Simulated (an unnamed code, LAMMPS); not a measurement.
# What went wrong? amorphous polytetrafluoroethylene (as short chains F74C36) at 300 K (330 atoms)

Program: the unnamed code. The cell: 222 F and 108 C.

Contents of input.yaml:

```yaml
crystal:
  lattice:
    - [16.60544, 0.0, 0.0]
    - [0.0, 16.60544, 0.0]
    - [0.0, 0.0, 16.60544]
  atoms:
    - { symbol: F, position: [0.14373, 0.51564, 0.03578] }
    - { symbol: C, position: [0.06669, 0.53067, 0.02412] }
    - { symbol: F, position: [0.06558, 0.56614, 0.94987] }
    - { symbol: F, position: [0.04153, 0.59121, 0.07734] }
    - { symbol: C, position: [0.01996, 0.4526, 0.02906] }
    - { symbol: F, position: [0.05112, 0.39531, 0.98198] }
    - { symbol: F, position: [0.9428, 0.46236, 0.99658] }
    - { symbol: C, position: [0.00571, 0.41872, 0.1092] }
    - { symbol: F, position: [0.96522, 0.476, 0.15064] }
    - { symbol: F, position: [0.95897, 0.34989, 0.10615] }
    - { symbol: C, position: [0.08261, 0.40088, 0.15844] }
    - { symbol: F, position: [0.12074, 0.47231, 0.16528] }
    - { symbol: F, position: [0.0617, 0.38338, 0.23772] }
    - { symbol: C, position: [0.13567, 0.33663, 0.12562] }
    - { symbol: F, position: [0.15991, 0.36244, 0.05465] }
    - { symbol: F, position: [0.20373, 0.3297, 0.175] }
    - { symbol: C, position: [0.09413, 0.25381, 0.12334] }
    - { symbol: F, position: [0.0389, 0.25629, 0.06058] }
    [... 306 atom lines left out ...]
    - { symbol: F, position: [0.94359, 0.97416, 0.16696] }
    - { symbol: F, position: [0.9911, 0.85449, 0.14377] }
    - { symbol: C, position: [0.85262, 0.87689, 0.11275] }
    - { symbol: F, position: [0.8404, 0.81973, 0.0565] }
    - { symbol: F, position: [0.83366, 0.84366, 0.18415] }
    - { symbol: F, position: [0.80398, 0.93543, 0.09761] }
kpoints:
  mp_grid: { grid: [1, 1, 1] }
hamiltonian:
  xc: pbe
  dispersion: d4
scf:
  occupations: { method: fixed }
  convergence: { dr2_threshold: -1.0e-06 }
  max_iter: 50
output:
  forces: true
```

On the command line:

```console
$ dft run input.yaml --threads 32 --pin off --max-ram 143360MiB --backend cuda --events-out ev --progress --plain --runs-dir out
```

The program printed:

```text
Error: invalid value for `scf.convergence.dr2_threshold`: must be finite and > 0; got -0.000001 eV
```

Run time: 0.03 s. Hardware: 32 threads of Arm Neoverse V2, shared host; peak memory 0.035 GiB.

**Question.** What is wrong with this input, and how is it mended?

A threshold that can't be met: scf.convergence.dr2_threshold = -1e-06.

The fix is to take out scf.convergence.dr2_threshold.

The program refused it before any cycle.

[Logs are printed without paths, hosts, clocks, repeated set-up lines and the standing remarks that a program may print on its own settings, such as how far it seeks lower states.]

[Hosts, paths, dates, database ids (printed as entryN), source tags and the programs' standing remarks are cut or masked in the printed files.]
